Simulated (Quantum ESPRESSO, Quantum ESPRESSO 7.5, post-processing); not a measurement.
**Be2C (antifluorite type): gap and tunnelling decay against the lattice constant**

Aim: the equilibrium lattice constant of Be2C (antifluorite type), and how gap and tunnelling decay along [001] change around it.

Method: plane-wave DFT, PBE, GBRV ultrasoft pseudopotentials, in Quantum ESPRESSO 7.5.

Report form: the programs' logs are mostly left out.

The structure was built from a prototype and need not be the compound's stable phase.

## Step 1: Starting point

It takes space group Fm-3m (No. 225, cubic). The conventional cell has a = 4.070 Å, b = 4.070 Å, c = 4.070 Å, α = 90.00°, β = 90.00°, γ = 90.00°. Nearest to C lie 8 Be at 1.76 Å. Be has 4 C at 1.76 Å nearest. Farther neighbours are not listed.

## Step 2: Ground state, a = 4.07 Å

pwcond needs a cell whose third axis lies along the current and stands perpendicular to the other two.

Contents of a0.scf.in:

```
&control
  prefix = 'a0.scf'
  outdir = './out'
  pseudo_dir = './pseudo'
  calculation = 'scf'
  tprnfor = .true.
/
&system
  ibrav = 0
  nat = 6
  ntyp = 2
  ecutwfc = 40
  ecutrho = 200
  occupations = 'fixed'
  nbnd = 16
/
&electrons
  conv_thr = 1e-09
  mixing_beta = 0.6
  electron_maxstep = 120
/
ATOMIC_SPECIES
  C   12.0110  c_pbe_v1.2.uspp.F.UPF
  Be  9.0122  be_pbe_v1.4.uspp.F.UPF
CELL_PARAMETERS angstrom
  2.87792459942925 0.00000000000000 0.00000000000000
  0.00000000000000 2.87792459942925 0.00000000000000
  0.00000000000000 0.00000000000000 4.07000000000000
ATOMIC_POSITIONS crystal
  C   0.000000000000 0.000000000000 0.000000000000
  Be  0.500000000000 0.000000000000 0.250000000000
  Be  0.000000000000 0.500000000000 0.250000000000
  C   0.500000000000 0.500000000000 0.500000000000
  Be  0.500000000000 0.000000000000 0.750000000000
  Be  0.000000000000 0.500000000000 0.750000000000
K_POINTS automatic
  8 8 6 0 0 0
```

On the command line:

```
OMP_NUM_THREADS=1 mpirun -n 2 pw.x -nk 2 -in a0.scf.in > a0.scf.out
```

The job ended after 5.1 s (2 MPI ranks of Intel Xeon 6975P-C (Granite Rapids), shared host; peak memory 0.15 GiB; 9.8 s of CPU time).

Read from the output:

* free energy: -1850.3174 eV
* valence top, on the run's zero: 12.46 eV
* conduction bottom, on the run's zero: 13.71 eV
* gap by band count: 1.248 eV

## Step 3: Complex bands with pwcond.x, a = 4.07 Å

ikind = 0 solves one period of the crystal for all kz, real and complex, at each energy and k across. ewind and epsproj trim the two-dimensional plane-wave basis; nz1 sets the subslabs.

Contents of a0.cbs.in:

```
&inputcond
  outdir = './out'
  prefixl = 'a0.scf'
  band_file = 'a0.cbs'
  ikind = 0
  ewind = 4.0
  epsproj = 1e-05
  nz1 = 7
  energy0 = 7.02
  denergy = -0.27
/
3
  0.00000000 0.00000000 1.00000000
  0.50000000 0.00000000 1.00000000
  0.50000000 0.50000000 1.00000000
31
```

On the command line:

```
OMP_NUM_THREADS=1 mpirun -n 2 pwcond.x -in a0.cbs.in > a0.cbs.out
```

Wall time 19 s (2 MPI ranks); peak memory 0.13 GiB.

This step gave:

```
peak of the smallest κ at the zone centre : 0.199 Å⁻¹
```

K across = (0, 0) in the cell's reciprocal vectors; values within 0.0025 1/Å of each other count once, columns are sorted by size at each energy, a dash where no further value was kept. Table of Im kz of the slowest decaying states by energy, zero at the highest filled level of the SCF mesh:

```csv
energy (eV),decay 1 (Å⁻¹),decay 2 (Å⁻¹),decay 3 (Å⁻¹)
-1.08,0.694,1.32,1.82
-0.81,0.649,1.30,1.80
-0.54,0.601,1.27,1.78
-0.27,0.551,1.24,1.76
0.00,0.027,0.497,1.21
0.27,0.124,0.184,0.438
0.54,0.17,0.254,0.371
0.81,0.199,0.29,0.305
1.08,0.179,0.22,0.345
1.35,0.235,0.378,1.04
1.62,0.245,0.406,1.00
1.89,0.251,0.429,0.962
2.16,0.253,0.448,0.918
2.43,0.251,0.465,0.87
2.70,0.246,0.479,0.818
3.24,0.224,0.499,0.697
3.51,0.206,0.506,0.625
3.78,0.183,0.512,0.539
4.05,0.15,0.433,0.515
4.32,0.1,0.282,0.517
4.59,0.517,1.37,1.90
4.86,0.515,1.35,1.88
5.13,0.512,1.32,1.86
5.40,0.507,1.30,1.84
5.67,0.5,1.27,1.82
5.94,0.492,1.25,1.80
6.21,0.482,1.22,1.78
6.48,0.47,1.20,1.76
6.75,0.456,1.17,1.74
7.02,0.44,1.15,1.72
```

K across = (1/2, 0) in the cell's reciprocal vectors; values within 0.0025 1/Å of each other count once, columns are sorted by size at each energy, a dash where no further value was kept. Table of Im kz of the slowest decaying states by energy, zero at the highest filled level of the SCF mesh:

```csv
energy (eV),decay 1 (Å⁻¹),decay 2 (Å⁻¹),decay 3 (Å⁻¹)
-1.08,0.282,0.57,1.83
-0.81,0.309,0.596,1.81
-0.54,0.332,0.614,1.79
-0.27,0.352,0.625,1.76
0.00,0.368,0.631,1.74
0.27,0.382,0.633,1.71
0.54,0.394,0.632,1.68
0.81,0.404,0.628,1.66
1.08,0.412,0.622,1.63
1.35,0.418,0.613,1.59
1.62,0.423,0.602,1.56
1.89,0.426,0.588,1.53
2.16,0.427,0.573,1.50
2.43,0.427,0.555,1.46
2.70,0.424,0.536,1.42
3.24,0.414,0.489,1.34
3.51,0.406,0.462,1.30
3.78,0.394,0.431,1.25
4.05,0.379,0.397,1.21
4.32,0.358,1.15,-
4.59,0.312,0.331,1.09
4.86,0.255,0.29,1.03
5.13,0.18,0.222,0.962
5.40,0.878,1.66,2.42
5.67,0.769,1.65,2.40
5.94,0.223,0.231,0.567
6.21,0.504,1.63,2.36
6.48,0.538,1.62,2.34
6.75,0.551,1.61,2.32
7.02,0.554,1.59,2.30
```

K across = (1/2, 1/2) in the cell's reciprocal vectors; values within 0.0025 1/Å of each other count once, columns are sorted by size at each energy, a dash where no further value was kept. Im kz of the slowest decaying states against energy, zero at the highest filled level of the SCF mesh:

```csv
energy (eV),decay 1 (Å⁻¹),decay 2 (Å⁻¹),decay 3 (Å⁻¹)
-1.08,0.323,0.792,1.94
-0.81,0.31,0.793,1.93
-0.54,0.295,0.792,1.92
-0.27,0.277,0.79,1.91
0.00,0.256,0.787,1.90
0.27,0.23,0.783,1.88
0.54,0.199,0.777,1.87
0.81,0.159,0.77,1.86
1.08,0.1,0.762,1.85
1.35,0.753,1.84,2.21
1.62,0.742,1.83,2.20
1.89,0.731,1.81,2.18
2.16,0.718,1.80,2.17
2.43,0.705,1.79,2.15
2.70,0.69,1.78,2.13
3.24,0.657,1.75,2.10
3.51,0.638,1.74,2.08
3.78,0.618,1.72,2.06
4.05,0.597,1.71,2.04
4.32,0.574,1.69,2.02
4.59,0.549,1.68,2.01
4.86,0.522,1.66,1.99
5.13,0.492,1.65,1.97
5.40,0.461,1.63,1.95
5.67,0.425,1.61,1.93
5.94,0.386,1.60,1.91
6.21,0.341,1.58,1.89
6.48,0.071,0.287,1.56
6.75,0.098,0.22,1.54
7.02,0.115,1.52,1.83
```

## Step 4: Ground state, a = 4.2 Å

a1.scf.in is the input of step 2 with these lines changed:

```diff
@@ -1,3 +1,3 @@
 &control
-  prefix = 'a0.scf'
+  prefix = 'a1.scf'
   outdir = './out'
@@ -25,5 +25,5 @@
 CELL_PARAMETERS angstrom
-  2.87792459942925 0.00000000000000 0.00000000000000
-  0.00000000000000 2.87792459942925 0.00000000000000
-  0.00000000000000 0.00000000000000 4.07000000000000
+  2.96984848098350 0.00000000000000 0.00000000000000
+  0.00000000000000 2.96984848098350 0.00000000000000
+  0.00000000000000 0.00000000000000 4.20000000000000
 ATOMIC_POSITIONS crystal
```

On the command line:

```
OMP_NUM_THREADS=1 mpirun -n 2 pw.x -nk 2 -in a1.scf.in > a1.scf.out
```

Wall time 6.5 s (2 MPI ranks); peak memory 0.16 GiB; 13 s of CPU time.

Numbers from this step:

```
free energy                          : -1851.0732 eV
valence top, on the run's zero       : 11.19 eV
conduction bottom, on the run's zero : 12.40 eV
gap by band count                    : 1.212 eV
```

## Step 5: Complex bands with pwcond.x, a = 4.2 Å

a1.cbs.in is the input of step 3 with these lines changed:

```diff
@@ -2,4 +2,4 @@
   outdir = './out'
-  prefixl = 'a0.scf'
-  band_file = 'a0.cbs'
+  prefixl = 'a1.scf'
+  band_file = 'a1.cbs'
   ikind = 0
```

On the command line:

```
OMP_NUM_THREADS=1 mpirun -n 2 pwcond.x -in a1.cbs.in > a1.cbs.out
```

Elapsed: 21 s, on 2 MPI ranks; peak memory 0.13 GiB.

Read from the output:

| Property | Result |
| --- | --- |
| peak of the smallest κ at the zone centre | 0.203 Å⁻¹ |

K across = (0, 0) in the cell's reciprocal vectors; values within 0.0025 1/Å of each other count once, columns are sorted by size at each energy, a dash where no further value was kept. Im kz of the slowest decaying states against energy, zero at the highest filled level of the SCF mesh:

```csv
energy (eV),decay 1 (Å⁻¹),decay 2 (Å⁻¹),decay 3 (Å⁻¹)
-1.08,0.678,1.35,1.78
-0.81,0.633,1.32,1.76
-0.27,0.537,1.26,1.72
0.00,0.027,0.483,1.23
0.54,0.173,0.244,0.356
0.81,0.203,0.274,0.292
1.35,0.238,0.36,1.06
1.62,0.248,0.385,1.02
1.89,0.253,0.406,0.975
2.43,0.25,0.437,0.876
2.70,0.243,0.448,0.82
3.24,0.216,0.463,0.686
3.51,0.195,0.467,0.602
4.05,0.122,0.362,0.469
4.32,0.024,0.069,0.467
4.59,0.463,1.31,1.84
5.13,0.45,1.26,1.80
5.40,0.44,1.23,1.78
5.94,0.412,1.18,1.74
6.21,0.394,1.15,1.72
6.75,0.346,0.358,1.10
7.02,0.313,0.466,1.07
```

## Step 6: Self-consistent run, a = 4.33 Å

a2.scf.in is the input of step 4 with these lines changed:

```diff
@@ -1,3 +1,3 @@
 &control
-  prefix = 'a1.scf'
+  prefix = 'a2.scf'
   outdir = './out'
@@ -25,5 +25,5 @@
 CELL_PARAMETERS angstrom
-  2.96984848098350 0.00000000000000 0.00000000000000
-  0.00000000000000 2.96984848098350 0.00000000000000
-  0.00000000000000 0.00000000000000 4.20000000000000
+  3.06177236253775 0.00000000000000 0.00000000000000
+  0.00000000000000 3.06177236253775 0.00000000000000
+  0.00000000000000 0.00000000000000 4.33000000000000
 ATOMIC_POSITIONS crystal
```

On the command line:

```
OMP_NUM_THREADS=1 mpirun -n 2 pw.x -nk 2 -in a2.scf.in > a2.scf.out
```

The job ended after 6.9 s (2 MPI ranks; peak memory 0.16 GiB).

This step gave:

```
free energy                          : -1851.3067 eV
valence top, on the run's zero       : 10.05 eV
conduction bottom, on the run's zero : 11.22 eV
gap by band count                    : 1.173 eV
```

The run needed 11 iterations to bring the estimated error under 1e-09 Ry.

## Step 7: Complex bands with pwcond.x, a = 4.33 Å

a2.cbs.in is the input of step 5 with these lines changed:

```diff
@@ -2,4 +2,4 @@
   outdir = './out'
-  prefixl = 'a1.scf'
-  band_file = 'a1.cbs'
+  prefixl = 'a2.scf'
+  band_file = 'a2.cbs'
   ikind = 0
```

On the command line:

```
OMP_NUM_THREADS=1 mpirun -n 2 pwcond.x -in a2.cbs.in > a2.cbs.out
```

Run time: 23 s. Hardware: 2 MPI ranks; peak memory 0.13 GiB; 46 s of CPU time.

Read from the output:

```
peak of the smallest κ at the zone centre : 0.207 Å⁻¹
energy of the peak at the zone centre     : 0.81 eV
```

K across = (0, 0) in the cell's reciprocal vectors; values within 0.0025 1/Å of each other count once, columns are sorted by size at each energy, a dash where no further value was kept. Im kz of the slowest decaying states against energy, zero at the highest filled level of the SCF mesh:

```csv
energy (eV),decay 1 (Å⁻¹),decay 2 (Å⁻¹),decay 3 (Å⁻¹)
-1.08,0.663,1.38,1.73
-0.81,0.619,1.35,1.71
-0.27,0.523,1.29,1.67
0.00,0.012,0.025,0.469
0.54,0.177,0.233,0.342
0.81,0.207,0.258,0.278
1.35,0.241,0.341,1.08
1.62,0.25,0.363,1.04
1.89,0.254,0.381,0.992
2.43,0.248,0.406,0.887
2.70,0.239,0.414,0.825
3.24,0.206,0.422,0.674
3.51,0.18,0.423,0.575
4.05,0.076,0.238,0.416
4.32,0.41,1.27,1.80
4.59,0.4,1.25,1.79
5.13,0.372,1.19,1.75
5.40,0.353,1.17,1.73
5.94,0.299,1.11,1.68
6.21,0.258,0.456,1.09
6.75,0.057,0.64,1.03
7.02,0.059,0.706,1.00
```

K across = (1/2, 0) in the cell's reciprocal vectors; values within 0.0025 1/Å of each other count once, columns are sorted by size at each energy, a dash where no further value was kept. Table of Im kz of the slowest decaying states by energy, zero at the highest filled level of the SCF mesh:

```csv
energy (eV),decay 1 (Å⁻¹),decay 2 (Å⁻¹),decay 3 (Å⁻¹)
-1.08,0.238,0.526,1.67
-0.81,0.272,0.564,1.64
-0.54,0.299,0.589,1.61
-0.27,0.322,0.605,1.58
0.00,0.34,0.613,1.54
0.27,0.356,0.617,1.51
0.54,0.369,0.617,1.48
0.81,0.38,0.613,1.44
1.08,0.388,0.606,1.41
1.35,0.395,0.596,1.37
1.62,0.4,0.584,1.33
1.89,0.402,0.569,1.29
2.16,0.403,0.552,1.25
2.43,0.403,0.533,1.21
2.70,0.4,0.51,1.16
2.97,0.395,0.485,1.11
3.24,0.387,0.457,1.06
3.51,0.377,0.426,1
3.78,0.363,0.39,0.938
4.05,0.345,0.348,0.869
4.32,0.299,0.319,0.791
4.59,0.237,0.279,0.696
4.86,0.148,0.202,0.569
5.13,0.306,0.311,1.73
5.40,0.322,1.72,2.14
5.67,0.378,1.71,2.12
5.94,0.394,1.70,2.10
6.21,0.391,1.69,2.08
6.48,0.373,1.67,2.06
6.75,0.262,0.417,1.66
7.02,0.054,0.457,1.65
```

K across = (1/2, 1/2) in the cell's reciprocal vectors; values within 0.0025 1/Å of each other count once, columns are sorted by size at each energy, a dash where no further value was kept. Im kz of the slowest decaying states against energy, zero at the highest filled level of the SCF mesh:

```csv
energy (eV),decay 1 (Å⁻¹),decay 2 (Å⁻¹),decay 3 (Å⁻¹)
-1.08,0.313,0.664,1.93
-0.81,0.301,0.666,1.92
-0.54,0.286,0.666,1.90
-0.27,0.269,0.665,1.89
0.00,0.248,0.662,1.88
0.27,0.221,0.657,1.86
0.54,0.189,0.651,1.85
0.81,0.145,0.644,1.84
1.08,0.075,0.635,1.82
1.35,0.624,1.81,2.08
1.62,0.612,1.79,2.06
1.89,0.599,1.78,2.04
2.16,0.584,1.76,2.02
2.43,0.568,1.74,2.00
2.70,0.55,1.73,1.99
2.97,0.53,1.71,1.97
3.24,0.508,1.69,1.95
3.51,0.484,1.68,1.93
3.78,0.458,1.66,1.91
4.05,0.429,1.64,1.89
4.32,0.397,1.62,1.87
4.59,0.36,1.60,1.85
4.86,0.318,1.58,1.83
5.13,0.267,1.56,1.81
5.40,0.202,1.54,1.79
5.67,0.097,1.52,1.77
5.94,0.063,1.50,1.75
6.21,0.086,1.47,1.73
6.48,0.099,1.45,1.70
6.75,0.105,1.43,1.68
7.02,0.106,1.40,1.66
```

## Step 8: Self-consistent run, a = 4.46 Å

a3.scf.in is the input of step 6 with these lines changed:

```diff
@@ -1,3 +1,3 @@
 &control
-  prefix = 'a2.scf'
+  prefix = 'a3.scf'
   outdir = './out'
@@ -25,5 +25,5 @@
 CELL_PARAMETERS angstrom
-  3.06177236253775 0.00000000000000 0.00000000000000
-  0.00000000000000 3.06177236253775 0.00000000000000
-  0.00000000000000 0.00000000000000 4.33000000000000
+  3.15369624409200 0.00000000000000 0.00000000000000
+  0.00000000000000 3.15369624409200 0.00000000000000
+  0.00000000000000 0.00000000000000 4.46000000000000
 ATOMIC_POSITIONS crystal
```

On the command line:

```
OMP_NUM_THREADS=1 mpirun -n 2 pw.x -nk 2 -in a3.scf.in > a3.scf.out
```

Wall time 6.9 s (2 MPI ranks); peak memory 0.17 GiB; 13 s of CPU time.

Numbers from this step:

```
free energy                          : -1851.1204 eV
valence top, on the run's zero       : 9.025 eV
conduction bottom, on the run's zero : 10.16 eV
gap by band count                    : 1.131 eV
```

## Step 9: Complex band structure, a = 4.46 Å

a3.cbs.in is the input of step 7 with these lines changed:

```diff
@@ -2,4 +2,4 @@
   outdir = './out'
-  prefixl = 'a2.scf'
-  band_file = 'a2.cbs'
+  prefixl = 'a3.scf'
+  band_file = 'a3.cbs'
   ikind = 0
```

On the command line:

```
OMP_NUM_THREADS=1 mpirun -n 2 pwcond.x -in a3.cbs.in > a3.cbs.out
```

The job ended after 22 s (2 MPI ranks; peak memory 0.13 GiB; 44 s of CPU time).

Read from the output:

```
peak of the smallest κ at the zone centre : 0.21 Å⁻¹
```

K across = (0, 0) in the cell's reciprocal vectors; values within 0.0025 1/Å of each other count once, columns are sorted by size at each energy, a dash where no further value was kept. Table of Im kz of the slowest decaying states by energy, zero at the highest filled level of the SCF mesh:

```csv
energy (eV),decay 1 (Å⁻¹),decay 2 (Å⁻¹),decay 3 (Å⁻¹)
-1.08,0.649,1.41,1.69
-0.81,0.605,1.38,1.67
-0.27,0.51,1.33,1.63
0.00,0.004,0.024,0.456
0.54,0.18,0.222,0.327
0.81,0.21,0.241,0.264
1.35,0.243,0.32,1.11
1.62,0.251,0.339,1.07
1.89,0.254,0.354,1.02
2.43,0.245,0.372,0.906
2.70,0.234,0.377,0.838
3.24,0.193,0.376,0.664
3.51,0.16,0.371,0.542
4.05,0.353,1.24,1.77
4.32,0.338,1.21,1.75
4.59,0.318,1.19,1.73
5.13,0.26,1.13,1.69
5.40,0.214,0.385,1.11
5.94,0.655,1.05,1.63
6.21,0.067,0.742,1.02
6.75,0.168,0.876,0.966
7.02,0.187,0.931,0.938
```

## Step 10: Self-consistent run, a = 4.59 Å

a4.scf.in is the input of step 8 with these lines changed:

```diff
@@ -1,3 +1,3 @@
 &control
-  prefix = 'a3.scf'
+  prefix = 'a4.scf'
   outdir = './out'
@@ -25,5 +25,5 @@
 CELL_PARAMETERS angstrom
-  3.15369624409200 0.00000000000000 0.00000000000000
-  0.00000000000000 3.15369624409200 0.00000000000000
-  0.00000000000000 0.00000000000000 4.46000000000000
+  3.24562012564625 0.00000000000000 0.00000000000000
+  0.00000000000000 3.24562012564625 0.00000000000000
+  0.00000000000000 0.00000000000000 4.59000000000000
 ATOMIC_POSITIONS crystal
```

On the command line:

```
OMP_NUM_THREADS=1 mpirun -n 2 pw.x -nk 2 -in a4.scf.in > a4.scf.out
```

Elapsed: 7.3 s, on 2 MPI ranks; peak memory 0.18 GiB; 14 s of CPU time.

Numbers from this step:

```
free energy                          : -1850.6026 eV
valence top, on the run's zero       : 8.098 eV
conduction bottom, on the run's zero : 9.185 eV
gap by band count                    : 1.088 eV
```

## Step 11: Complex bands with pwcond.x, a = 4.59 Å

a4.cbs.in is the input of step 9 with these lines changed:

```diff
@@ -2,4 +2,4 @@
   outdir = './out'
-  prefixl = 'a3.scf'
-  band_file = 'a3.cbs'
+  prefixl = 'a4.scf'
+  band_file = 'a4.cbs'
   ikind = 0
```

On the command line:

```
OMP_NUM_THREADS=1 mpirun -n 2 pwcond.x -in a4.cbs.in > a4.cbs.out
```

Wall time 25 s (2 MPI ranks); peak memory 0.14 GiB; 49 s of CPU time.

Read from the output:

```
peak of the smallest κ at the zone centre : 0.212 Å⁻¹
```

K across = (0, 0) in the cell's reciprocal vectors; values within 0.0025 1/Å of each other count once, columns are sorted by size at each energy, a dash where no further value was kept. Table of Im kz of the slowest decaying states by energy, zero at the highest filled level of the SCF mesh:

```csv
energy (eV),decay 1 (Å⁻¹),decay 2 (Å⁻¹),decay 3 (Å⁻¹)
-1.08,0.636,1.45,1.65
-0.81,0.592,1.43,1.63
-0.27,0.497,1.37,1.58
0.00,0.022,0.443,1.34
0.54,0.183,0.21,0.313
0.81,0.212,0.222,0.248
1.35,0.245,0.297,1.16
1.62,0.251,0.313,1.11
1.89,0.253,0.324,1.06
2.43,0.241,0.333,0.938
2.70,0.227,0.333,0.863
3.24,0.176,0.32,0.658
3.51,0.133,0.307,0.495
4.05,0.266,1.19,1.73
4.32,0.233,1.16,1.71
4.59,0.184,1.13,1.68
5.13,0.642,1.07,1.64
5.40,0.771,1.05,1.62
5.94,0.159,0.96,0.988
6.21,0.182,0.96,1.04
6.75,0.204,0.902,1.18
7.02,0.208,0.873,1.25
```

## Step 12: The series side by side

Energy, gap and decay by lattice constant:

```csv
a (Å),energy over the lowest (eV a cell),gap on the mesh (eV),slowest κ at mid-gap (1/Å),at k across,peak of κ at the zone centre (1/Å)
4.070,0.989,1.25,0.179,the zone centre,0.199
4.200,0.233,1.21,0.180,the zone centre,0.203
4.330,0.000,1.17,0.181,"(1/2, 1/2)",0.207
4.460,0.186,1.13,0.179,"(1/2, 1/2)",0.210
4.590,0.704,1.09,0.176,"(1/2, 1/2)",0.212
```

## Step 13: A check by hand

Through 10 Å of barrier T ∝ exp(−2κd) is exp(−20 × 0.179) = 0.028 at a = 4.070 Å and exp(−20 × 0.176) = 0.03 at 4.590 Å, interfaces aside.

## Step 14: Results

| Item | Value |
| --- | --- |
| lattice constant of least energy | 4.332 Å |
| at a = 4.070 Å: gap, slowest decay at mid-gap | 1.25 eV, 0.179 1/Å |
| at a = 4.200 Å: gap, slowest decay at mid-gap | 1.21 eV, 0.180 1/Å |
| at a = 4.330 Å: gap, slowest decay at mid-gap | 1.17 eV, 0.181 1/Å |
| at a = 4.460 Å: gap, slowest decay at mid-gap | 1.13 eV, 0.179 1/Å |
| at a = 4.590 Å: gap, slowest decay at mid-gap | 1.09 eV, 0.176 1/Å |

At a = 4.330 Å, the point nearest the energy minimum, the gap is 1.17 eV and the slowest state decays with κ = 0.181 1/Å at mid-gap (PBE, GBRV ultrasoft). A third-order Birch-Murnaghan fit puts the least energy at a = 4.332 Å. As the lattice grows from 4.07 to 4.59 Å the gap falls (1.25 to 1.09 eV) and the slowest decay at mid-gap changes direction (0.179 to 0.176 1/Å). The slowest decay moves between points: the zone centre at 4.07 Å, the zone centre at 4.20 Å, (1/2, 1/2) at 4.33 Å, (1/2, 1/2) at 4.46 Å and (1/2, 1/2) at 4.59 Å. In a two-band model κ at mid-gap is 0.5123 √(m* E_g/4) with m* in electron masses; the values here ask for m* of 0.39 to 0.44, while κ/E_g runs from 0.143 to 0.162 1/(Å eV). κ at mid-gap is interpolated between grid points. Where the gap is indirect this mass is a fitting number, not a band mass. The structure type is imposed. Only three points across the current were solved, and the gap is that of the SCF mesh. A semilocal gap is too small, and so are decay constants deep inside it.

[Logs are printed without paths, hosts, clocks, repeated set-up lines and the standing remarks that a program may print on its own settings, such as how far it seeks lower states.]

[Hosts, paths, dates, database ids (printed as entryN), source tags and the programs' standing remarks are cut or masked in the printed files.]

[Maps of the electrostatic potential energy from the unnamed code leave out the sawtooth potential of an applied field or a dipole correction, so their vacuum need not be flat; planar profiles and work functions include it.]
